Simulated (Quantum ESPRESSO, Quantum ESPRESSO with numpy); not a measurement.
# GeCl2 (invented, CdI2 type): deformation potentials from strained cells, part 2 of 2

Wanted: volume and shear deformation potentials of GeCl2 (invented, CdI2 type), with elastic constants from the same runs. The cell was relaxed beforehand at this level; its volume lies 15.0 % over that of the starting entry.

Quantum ESPRESSO 7.5; DFT PBEsol, scalar-relativistic, plane waves, GBRV ultrasoft pseudopotentials.

So far. Step 2 (Ground state): At this level the gap is 2.34 eV on the k-mesh of the self-consistent run, which can miss the band edges. Step 3 (Effective masses): The refined gap is 2.342 eV, within a few meV of the value on the ground-state mesh.

## Step 9: Strained cell: along x, +1 %

Contents of bands.in:

```
&CONTROL
  verbosity = 'high'
  calculation   = 'bands'
  prefix        = 'x'
  outdir        = './tmp'
  pseudo_dir    = './pseudo'
/
&SYSTEM
  nbnd = 20
  ibrav       = 0
  nat         = 3
  ntyp        = 2
  ecutwfc     = 45.0
  ecutrho     = 270.0
  occupations = 'fixed'
/
&ELECTRONS
  diago_full_acc = .true.
  diago_thr_init = 1.0d-9
  conv_thr         = 1.0d-10
  mixing_beta      = 0.7
  electron_maxstep = 100
/
ATOMIC_SPECIES
 Ge     72.6300  Ge.upf
 Cl     35.4500  Cl.upf
CELL_PARAMETERS angstrom
     3.889867213    0.000000000    0.000000000
    -1.944933606    3.335370122    0.000000000
     0.000000000    0.000000000    6.236632778
ATOMIC_POSITIONS crystal
 Ge     0.000000000   0.000000000   0.000000000
 Cl     0.334208815   0.668417631   0.233545847
 Cl     0.665791185   0.331582369   0.766454153
K_POINTS crystal
 2
   0.000000000  0.000000000  0.500000000 1
   0.333333333  0.333333333  0.500000000 1
```

Command:

```sh
> OMP_NUM_THREADS=1 mpirun -n 4 pw.x -nk 4 -in bands.in > bands.out
```

The log of the run:

```text
[banner, memory and clock lines left out]
Program PWSCF v.7.5

     Atomic positions and unit cell read from directory:
     ./tmp/x.save/

     Message from routine setup:
     using ibrav=0 with symmetry is DISCOURAGED, use correct ibrav instead

     Message from routine divide_et_impera:
     suboptimal parallelization: some nodes have no k-points

     G-vector sticks info

     bravais-lattice index     =            0
     lattice parameter (alat)  =       7.3508  a.u.
     unit-cell volume          =     546.0414 (a.u.)^3
     number of atoms/cell      =            3
[...]
Computing kpt #:     1  of     1 on this pool

     ethr =  1.00E-09,  avg # of iterations = 38.5

     End of band structure calculation

          k = 0.0000 0.0000 0.3119 (  2794 PWs)   bands (ev):

   -21.1951 -21.1947 -21.1939 -21.1888 -21.1880 -12.1813 -11.5424  -3.7701
     0.3899   0.6266   0.6678   0.7622   0.7887   2.3171   5.0544   6.5632
     6.6038  11.1947  11.5387  11.8318

          k = 0.3333 0.5831 0.3119 (  2772 PWs)   bands (ev):

   -21.1987 -21.1985 -21.1896 -21.1866 -21.1856 -11.3691 -11.3655  -4.7322
    -1.3534  -1.3442  -0.8347   0.8684   0.8836   2.7488   7.0304   7.0627
     7.6623  11.6415  11.8633  11.9231

     XML data file, pseudopotentials, collected wavefunctions
```

Elapsed: 1.7 s, on 4 MPI ranks of Arm Neoverse V1, shared host; peak memory 0.15 GiB.

From the highest filled level of the list; bands 1 to 14 are filled. Levels at the listed points:

```csv
k1,k2,k3,band 12 (eV),band 13 (eV),band 14 (eV),band 15 (eV),band 16 (eV),band 17 (eV)
0,0,0.5,-1.987,-1.96,-0.4317,2.306,3.814,3.855
0.3333,0.3333,0.5,-1.88,-1.865,0,4.282,4.314,4.913
```

## Step 10: Ground state of the strained cell: along x, -1 %

The opposite sign, so that central differences cancel the even orders.

The cell differs from the one that the last finished run ended in (a 3.890 → 3.813 Å, b 3.861 → 3.842 Å, γ 120.2 → 119.8°).

Contents of relax.in:

```
&CONTROL
  calculation   = 'relax'
  prefix        = 'x'
  outdir        = './tmp'
  pseudo_dir    = './pseudo'
  tprnfor       = .true.
  tstress       = .true.
  forc_conv_thr = 1.5d-04
  etot_conv_thr = 1.0d-06
  nstep         = 40
/
&SYSTEM
  ibrav       = 0
  nat         = 3
  ntyp        = 2
  ecutwfc     = 45.0
  ecutrho     = 270.0
  occupations = 'fixed'
  nbnd        = 16
/
&ELECTRONS
  conv_thr         = 1.0d-10
  mixing_beta      = 0.7
  electron_maxstep = 100
/
&IONS
/
ATOMIC_SPECIES
 Ge     72.6300  Ge.upf
 Cl     35.4500  Cl.upf
CELL_PARAMETERS angstrom
     3.812840139    0.000000000    0.000000000
    -1.906420070    3.335370122    0.000000000
     0.000000000    0.000000000    6.236632778
ATOMIC_POSITIONS crystal
 Ge     0.000000000   0.000000000   0.000000000
 Cl     0.333333333   0.666666667   0.235286238
 Cl     0.666666667   0.333333333   0.764713762
K_POINTS automatic
 6 6 4 0 0 0
```

Command:

```sh
> OMP_NUM_THREADS=1 mpirun -n 4 pw.x -nk 4 -in relax.in > relax.out
```

The log of the run:

```text
[banner, memory and clock lines left out]
Program PWSCF v.7.5

     Message from routine setup:
     using ibrav=0 with symmetry is DISCOURAGED, use correct ibrav instead

     G-vector sticks info

     bravais-lattice index     =            0
     lattice parameter (alat)  =       7.2052  a.u.
     unit-cell volume          =     535.2287 (a.u.)^3
     number of atoms/cell      =            3
     number of atomic types    =            2
     number of electrons       =        28.00
[...]
bfgs converged in   9 scf cycles and   8 bfgs steps
     (criteria: energy <  1.0E-06 Ry, force <  1.5E-04 Ry/Bohr)

     End of BFGS Geometry Optimization

     Final energy             =    -279.7634901823 Ry

     File ./tmp/x.bfgs deleted, as requested
Begin final coordinates

ATOMIC_POSITIONS (crystal)
[...]
Cl               0.3324456411        0.6648912831        0.2370504568
Cl               0.6675543589        0.3351087169        0.7629495432
End final coordinates

     XML data file, charge density, pseudopotentials, collected wavefunctions
[key lines of the parts left out:]
!    total energy              =    -279.76349018 Ry
convergence has been achieved in   5 iterations
```

Run time: 74 s. Hardware: 4 MPI ranks; peak memory 0.15 GiB.

Relaxation path:

```csv
step,energy less that of the first step (eV),largest force (eV/Å)
1,0.0000,0.0606
2,-0.0001,0.0543
3,-0.0003,0.0475
4,-0.0005,0.0374
5,-0.0006,0.0225
6,-0.0007,0.0059
7,-0.0007,0.0055
8,-0.0007,0.0050
9,-0.0008,0.0042
```

The atoms that moved most (Å):

```csv
atom,dx,dy,dz,length
Cl3,0.000,0.006,-0.011,0.012
Cl2,0.000,-0.006,0.011,0.012
```

Final coordinates:

```cif
data_structure
_symmetry_space_group_name_H-M 'P 1'
_symmetry_Int_Tables_number 1
_cell_length_a 3.8128
_cell_length_b 3.8418
_cell_length_c 6.2366
_cell_angle_alpha 90.000
_cell_angle_beta 90.000
_cell_angle_gamma 119.751
_cell_volume 79.31
loop_
_atom_site_label
_atom_site_type_symbol
_atom_site_fract_x
_atom_site_fract_y
_atom_site_fract_z
_atom_site_occupancy
Ge1 Ge 0.00000 0.00000 0.00000 1
Cl2 Cl 0.33245 0.66489 0.23705 1
Cl3 Cl 0.66755 0.33511 0.76295 1
```

The relaxation ends 0.3 meV an atom lower, with a largest force of 0.0042 eV/Å.

## Step 11: Strained cell: along x, -1 %

Edit bands.in of step 9 so:

```diff
@@ -27,4 +27,4 @@
 CELL_PARAMETERS angstrom
-     3.889867213    0.000000000    0.000000000
-    -1.944933606    3.335370122    0.000000000
+     3.812840139    0.000000000    0.000000000
+    -1.906420070    3.335370122    0.000000000
      0.000000000    0.000000000    6.236632778
@@ -32,4 +32,4 @@
  Ge     0.000000000   0.000000000   0.000000000
- Cl     0.334208815   0.668417631   0.233545847
- Cl     0.665791185   0.331582369   0.766454153
+ Cl     0.332445641   0.664891283   0.237050457
+ Cl     0.667554359   0.335108717   0.762949543
 K_POINTS crystal
```

Command:

```sh
> OMP_NUM_THREADS=1 mpirun -n 4 pw.x -nk 4 -in bands.in > bands.out
```

The log of the run:

```text
[banner, memory and clock lines left out]
Program PWSCF v.7.5

     Atomic positions and unit cell read from directory:
     ./tmp/x.save/

     Message from routine setup:
     using ibrav=0 with symmetry is DISCOURAGED, use correct ibrav instead

     Message from routine divide_et_impera:
     suboptimal parallelization: some nodes have no k-points

     G-vector sticks info

     bravais-lattice index     =            0
     lattice parameter (alat)  =       7.2052  a.u.
     unit-cell volume          =     535.2287 (a.u.)^3
     number of atoms/cell      =            3
[...]
Computing kpt #:     1  of     1 on this pool

     ethr =  1.00E-09,  avg # of iterations = 39.5

     End of band structure calculation

          k = 0.0000 0.0000 0.3057 (  2762 PWs)   bands (ev):

   -20.9829 -20.9818 -20.9804 -20.9761 -20.9753 -12.0356 -11.4128  -3.6469
     0.4717   0.8473   0.8884   0.9880   1.0179   2.6127   5.3213   6.8254
     6.8672  11.4979  11.6130  12.0778

          k = 0.3333 0.5716 0.3057 (  2722 PWs)   bands (ev):

   -20.9860 -20.9858 -20.9751 -20.9743 -20.9732 -11.1988 -11.1955  -4.5387
    -1.2084  -1.1992  -0.7143   1.0142   1.0285   2.9415   7.1448   7.1807
     7.9180  11.8197  12.1461  12.2020

     XML data file, pseudopotentials, collected wavefunctions
```

Wall time 1.7 s (4 MPI ranks); peak memory 0.15 GiB; 6.6 s of CPU time.

From the highest filled level of the list; bands 1 to 14 are filled. Levels at the listed points:

```csv
k1,k2,k3,band 12 (eV),band 13 (eV),band 14 (eV),band 15 (eV),band 16 (eV),band 17 (eV)
0,0,0.5,-1.954,-1.924,-0.3287,2.38,3.884,3.926
0.3333,0.3333,0.5,-1.927,-1.913,0,4.203,4.239,4.976
```

## Step 12: Ground state of the strained cell: along z, +1 %

A stretch along z gives the potentials and stresses for that axis.

The cell differs from the one that the last finished run ended in (a 3.813 → 3.851 Å, b 3.842 → 3.851 Å, c 6.237 → 6.299 Å, γ 119.8 → 120.0°).

Edit relax.in of step 10 so:

```diff
@@ -31,5 +31,5 @@
 CELL_PARAMETERS angstrom
-     3.812840139    0.000000000    0.000000000
-    -1.906420070    3.335370122    0.000000000
-     0.000000000    0.000000000    6.236632778
+     3.851353676    0.000000000    0.000000000
+    -1.925676838    3.335370122    0.000000000
+     0.000000000    0.000000000    6.298999106
 ATOMIC_POSITIONS crystal
```

Command:

```sh
> OMP_NUM_THREADS=1 mpirun -n 4 pw.x -nk 4 -in relax.in > relax.out
```

The log of the run:

```text
[banner, memory and clock lines left out]
Program PWSCF v.7.5

     Message from routine setup:
     using ibrav=0 with symmetry is DISCOURAGED, use correct ibrav instead

     G-vector sticks info

     bravais-lattice index     =            0
     lattice parameter (alat)  =       7.2780  a.u.
     unit-cell volume          =     546.0414 (a.u.)^3
     number of atoms/cell      =            3
     number of atomic types    =            2
     number of electrons       =        28.00
[...]
bfgs converged in   7 scf cycles and   6 bfgs steps
     (criteria: energy <  1.0E-06 Ry, force <  1.5E-04 Ry/Bohr)

     End of BFGS Geometry Optimization

     Final energy             =    -279.7635694441 Ry

     File ./tmp/x.bfgs deleted, as requested
Begin final coordinates

ATOMIC_POSITIONS (crystal)
[...]
Cl               0.3333333330        0.6666666670        0.2330669425
Cl               0.6666666670        0.3333333330        0.7669330575
End final coordinates

     XML data file, charge density, pseudopotentials, collected wavefunctions
[key lines of the parts left out:]
!    total energy              =    -279.76356944 Ry
convergence has been achieved in   3 iterations
```

Run time: 36 s. Hardware: 4 MPI ranks; peak memory 0.15 GiB; 2.4 min of CPU time.

The relaxation ends 0.3 meV an atom lower, with a largest force of 2.4e-5 eV/Å.

## Step 13: Strained cell: along z, +1 %

Edit bands.in of step 11 so:

```diff
@@ -27,9 +27,9 @@
 CELL_PARAMETERS angstrom
-     3.812840139    0.000000000    0.000000000
-    -1.906420070    3.335370122    0.000000000
-     0.000000000    0.000000000    6.236632778
+     3.851353676    0.000000000    0.000000000
+    -1.925676838    3.335370122    0.000000000
+     0.000000000    0.000000000    6.298999106
 ATOMIC_POSITIONS crystal
  Ge     0.000000000   0.000000000   0.000000000
- Cl     0.332445641   0.664891283   0.237050457
- Cl     0.667554359   0.335108717   0.762949543
+ Cl     0.333333333   0.666666667   0.233066942
+ Cl     0.666666667   0.333333333   0.766933058
 K_POINTS crystal
```

Command:

```sh
> OMP_NUM_THREADS=1 mpirun -n 4 pw.x -nk 4 -in bands.in > bands.out
```

The log of the run:

```text
[banner, memory and clock lines left out]
Program PWSCF v.7.5

     Atomic positions and unit cell read from directory:
     ./tmp/x.save/

     Message from routine setup:
     using ibrav=0 with symmetry is DISCOURAGED, use correct ibrav instead

     Message from routine divide_et_impera:
     suboptimal parallelization: some nodes have no k-points

     G-vector sticks info

     bravais-lattice index     =            0
     lattice parameter (alat)  =       7.2780  a.u.
     unit-cell volume          =     546.0414 (a.u.)^3
     number of atoms/cell      =            3
[...]
Computing kpt #:     1  of     1 on this pool

     ethr =  1.00E-09,  avg # of iterations = 31.0

     End of band structure calculation

          k = 0.0000 0.0000 0.3057 (  2810 PWs)   bands (ev):

   -21.1848 -21.1848 -21.1838 -21.1785 -21.1785 -12.2062 -11.5659  -3.8112
     0.3609   0.6650   0.6650   0.7919   0.7919   2.3461   5.0954   6.6217
     6.6217  11.1271  11.4934  11.9436

          k = 0.3333 0.5774 0.3057 (  2778 PWs)   bands (ev):

   -21.1886 -21.1886 -21.1787 -21.1763 -21.1763 -11.3767 -11.3767  -4.7313
    -1.3589  -1.3589  -0.8602   0.8368   0.8368   2.7381   7.0205   7.0205
     7.6988  11.6390  11.9213  11.9213

     XML data file, pseudopotentials, collected wavefunctions
```

Wall time 1.7 s (4 MPI ranks); peak memory 0.15 GiB.

From the highest filled level of the list; bands 1 to 14 are filled. Levels at the listed points:

```csv
k1,k2,k3,band 12 (eV),band 13 (eV),band 14 (eV),band 15 (eV),band 16 (eV),band 17 (eV)
0,0,0.5,-1.946,-1.946,-0.392,2.357,3.884,3.884
0.3333,0.3333,0.5,-1.901,-1.901,0,4.282,4.282,4.961
```

## Step 14: Ground state of the strained cell: along z, -1 %

The same strain reversed: the difference of the two runs gives the linear term.

The cell differs from the one that the last finished run ended in (c 6.299 → 6.174 Å).

Edit relax.in of step 12 so:

```diff
@@ -33,3 +33,3 @@
     -1.925676838    3.335370122    0.000000000
-     0.000000000    0.000000000    6.298999106
+     0.000000000    0.000000000    6.174266450
 ATOMIC_POSITIONS crystal
```

Command:

```sh
> OMP_NUM_THREADS=1 mpirun -n 4 pw.x -nk 4 -in relax.in > relax.out
```

The log of the run:

```text
[banner, memory and clock lines left out]
Program PWSCF v.7.5

     Message from routine setup:
     using ibrav=0 with symmetry is DISCOURAGED, use correct ibrav instead

     G-vector sticks info

     bravais-lattice index     =            0
     lattice parameter (alat)  =       7.2780  a.u.
     unit-cell volume          =     535.2287 (a.u.)^3
     number of atoms/cell      =            3
     number of atomic types    =            2
     number of electrons       =        28.00
[...]
bfgs converged in   7 scf cycles and   6 bfgs steps
     (criteria: energy <  1.0E-06 Ry, force <  1.5E-04 Ry/Bohr)

     End of BFGS Geometry Optimization

     Final energy             =    -279.7635594287 Ry

     File ./tmp/x.bfgs deleted, as requested
Begin final coordinates

ATOMIC_POSITIONS (crystal)
[...]
Cl               0.3333333330        0.6666666670        0.2375765046
Cl               0.6666666670        0.3333333330        0.7624234954
End final coordinates

     XML data file, charge density, pseudopotentials, collected wavefunctions
[key lines of the parts left out:]
!    total energy              =    -279.76355943 Ry
convergence has been achieved in   3 iterations
```

The job ended after 35 s (4 MPI ranks; peak memory 0.15 GiB).

The relaxation ends 0.3 meV an atom lower, with a largest force of 9.7e-5 eV/Å.

## Step 15: Strained cell: along z, -1 %

Edit bands.in of step 13 so:

```diff
@@ -29,7 +29,7 @@
     -1.925676838    3.335370122    0.000000000
-     0.000000000    0.000000000    6.298999106
+     0.000000000    0.000000000    6.174266450
 ATOMIC_POSITIONS crystal
  Ge     0.000000000   0.000000000   0.000000000
- Cl     0.333333333   0.666666667   0.233066942
- Cl     0.666666667   0.333333333   0.766933058
+ Cl     0.333333333   0.666666667   0.237576505
+ Cl     0.666666667   0.333333333   0.762423495
 K_POINTS crystal
```

Command:

```sh
> OMP_NUM_THREADS=1 mpirun -n 4 pw.x -nk 4 -in bands.in > bands.out
```

The log of the run:

```text
[banner, memory and clock lines left out]
Program PWSCF v.7.5

     Atomic positions and unit cell read from directory:
     ./tmp/x.save/

     Message from routine setup:
     using ibrav=0 with symmetry is DISCOURAGED, use correct ibrav instead

     Message from routine divide_et_impera:
     suboptimal parallelization: some nodes have no k-points

     G-vector sticks info

     bravais-lattice index     =            0
     lattice parameter (alat)  =       7.2780  a.u.
     unit-cell volume          =     535.2287 (a.u.)^3
     number of atoms/cell      =            3
[...]
Computing kpt #:     1  of     1 on this pool

     ethr =  1.00E-09,  avg # of iterations = 30.5

     End of band structure calculation

          k = 0.0000 0.0000 0.3119 (  2736 PWs)   bands (ev):

   -20.9909 -20.9909 -20.9899 -20.9846 -20.9846 -12.0102 -11.3900  -3.6035
     0.5039   0.8469   0.8469   0.9857   0.9857   2.5841   5.2811   6.8041
     6.8041  11.5698  11.6588  12.1036

          k = 0.3333 0.5774 0.3119 (  2736 PWs)   bands (ev):

   -20.9948 -20.9948 -20.9849 -20.9824 -20.9824 -11.1885 -11.1885  -4.5398
    -1.1949  -1.1949  -0.6905   1.0615   1.0615   2.9548   7.1923   7.1923
     7.8831  11.8244  12.1444  12.1444

     XML data file, pseudopotentials, collected wavefunctions
```

The job ended after 1.6 s (4 MPI ranks; peak memory 0.15 GiB; 6.3 s of CPU time).

From the highest filled level of the list; bands 1 to 14 are filled. Levels at the listed points:

```csv
k1,k2,k3,band 12 (eV),band 13 (eV),band 14 (eV),band 15 (eV),band 16 (eV),band 17 (eV)
0,0,0.5,-1.969,-1.969,-0.3708,2.326,3.849,3.849
0.3333,0.3333,0.5,-1.893,-1.893,0,4.237,4.237,4.928
```

## Step 16: Deformation potentials

Levels of different cells share no zero. Differences between bands need none; single edges are taken against the potential at the nuclei and a deep semicore band.

This step: DFT PBEsol, scalar-relativistic, plane waves, GBRV ultrasoft pseudopotentials (Quantum ESPRESSO with numpy post-processing).

This step gave:

* modulus for uniform scaling (Voigt): 13.2 GPa
* conduction volume potential: -1.62 eV, from the deepest semicore band
* valence volume potential: 0.24 eV, from the deepest semicore band
* longitudinal constants: 41.7, 41.7, 4.4 GPa, along x, y and z of the run's Cartesian frame, ions relaxed
* effective acoustic potentials: 1.95, 1.07 eV, electrons and holes, as the scattering model takes them: the volume part, with a shear part where a uniaxial potential or b and d were obtained; below cubic symmetry the r.m.s. over the strain directions that were run, each counted once
* bulk modulus: 4.1 GPa
* volume deformation potential of the gap: -1.86 eV, dE_gap/dlnV
* pressure coefficient of the gap: -261.6 meV/GPa

Central differences at +-0.01; hydro per unit volume strain; mean over a degenerate set; potential at the nuclei: smooth potential under a Gaussian of 0.2 Å, mean over atoms; neither reference gives absolute potentials. Deformation, by row:

```csv
strain,band,point,kx (Å⁻¹),ky (Å⁻¹),kz (Å⁻¹),"dE/d(strain), from the electrostatic potential at the nuclei (eV)",the same from the deepest semicore band (eV),lowest branch less the mean (eV),highest branch less the mean (eV)
hydro,conduction,A,0,0,-0.504,-2.678,-1.62,-,-
hydro,valence,H,0.544,-0.942,-0.504,-0.818,0.24,-,-
xx,conduction,A,0,0,-0.504,-4.176,-2.731,-,-
xx,valence,H,0.544,-0.942,-0.504,-0.464,0.98,-,-
zz,conduction,A,0,0,-0.504,0.252,0.402,-,-
zz,valence,H,0.544,-0.942,-0.504,-1.294,-1.144,-,-
```

One per cent more volume, by uniform scaling, moves the gap of 2.34 eV by -19 meV.

## Step 17: What came out

```yaml
modulus_for_uniform_scaling_voigt: 13.2 GPa
conduction_volume_potential: -1.62 eV, from the deepest semicore band
valence_volume_potential: 0.24 eV, from the deepest semicore band
longitudinal_constants: 41.7, 41.7, 4.4 GPa, along x, y and z of the run's Cartesian frame, ions relaxed
effective_acoustic_potentials: 1.95, 1.07 eV, electrons and holes, as the scattering model takes them: the volume part, with a shear part where a uniaxial potential or b and d were obtained; below cubic symmetry the r.m.s. over the strain directions that were run, each counted once
bulk_modulus: 4.1 GPa
volume_deformation_potential_of_the_gap: -1.86 eV, dE_gap/dlnV
pressure_coefficient_of_the_gap: -261.6 meV/GPa
```

The gap changes by -1.86 eV per unit of uniform volume strain, and by -262 meV per GPa of hydrostatic pressure. Uniform shrinking of the cell opens the gap. Pressure strains the axes unevenly, the soft one most, so the pressure coefficient follows from the strain along each axis and is not the volume potential over the bulk modulus. Differences between bands need no reference. Shifts of a single edge depend on the reference, and neither one used here is absolute. Spin–orbit coupling is left out, which can shift and split bands of the heavier elements. The structure was built on a prototype and is not known to exist; its stability against other structures was not tested. If the crystal is layered, the relaxed spacing and all that follows from it lack the dispersion forces that bind the layers. Below cubic symmetry pressure strains the axes unequally, so the pressure coefficient is built from the potentials along the axes and differs from −a/B.

[Launcher and loader lines and one remark on files are left out of these logs.]

[Logs are printed without paths, hosts, clocks, repeated set-up lines and the standing remarks that a program may print on its own settings, such as how far it seeks lower states.]

[Hosts, paths, dates, database ids (printed as entryN), source tags and the programs' standing remarks are cut or masked in the printed files.]
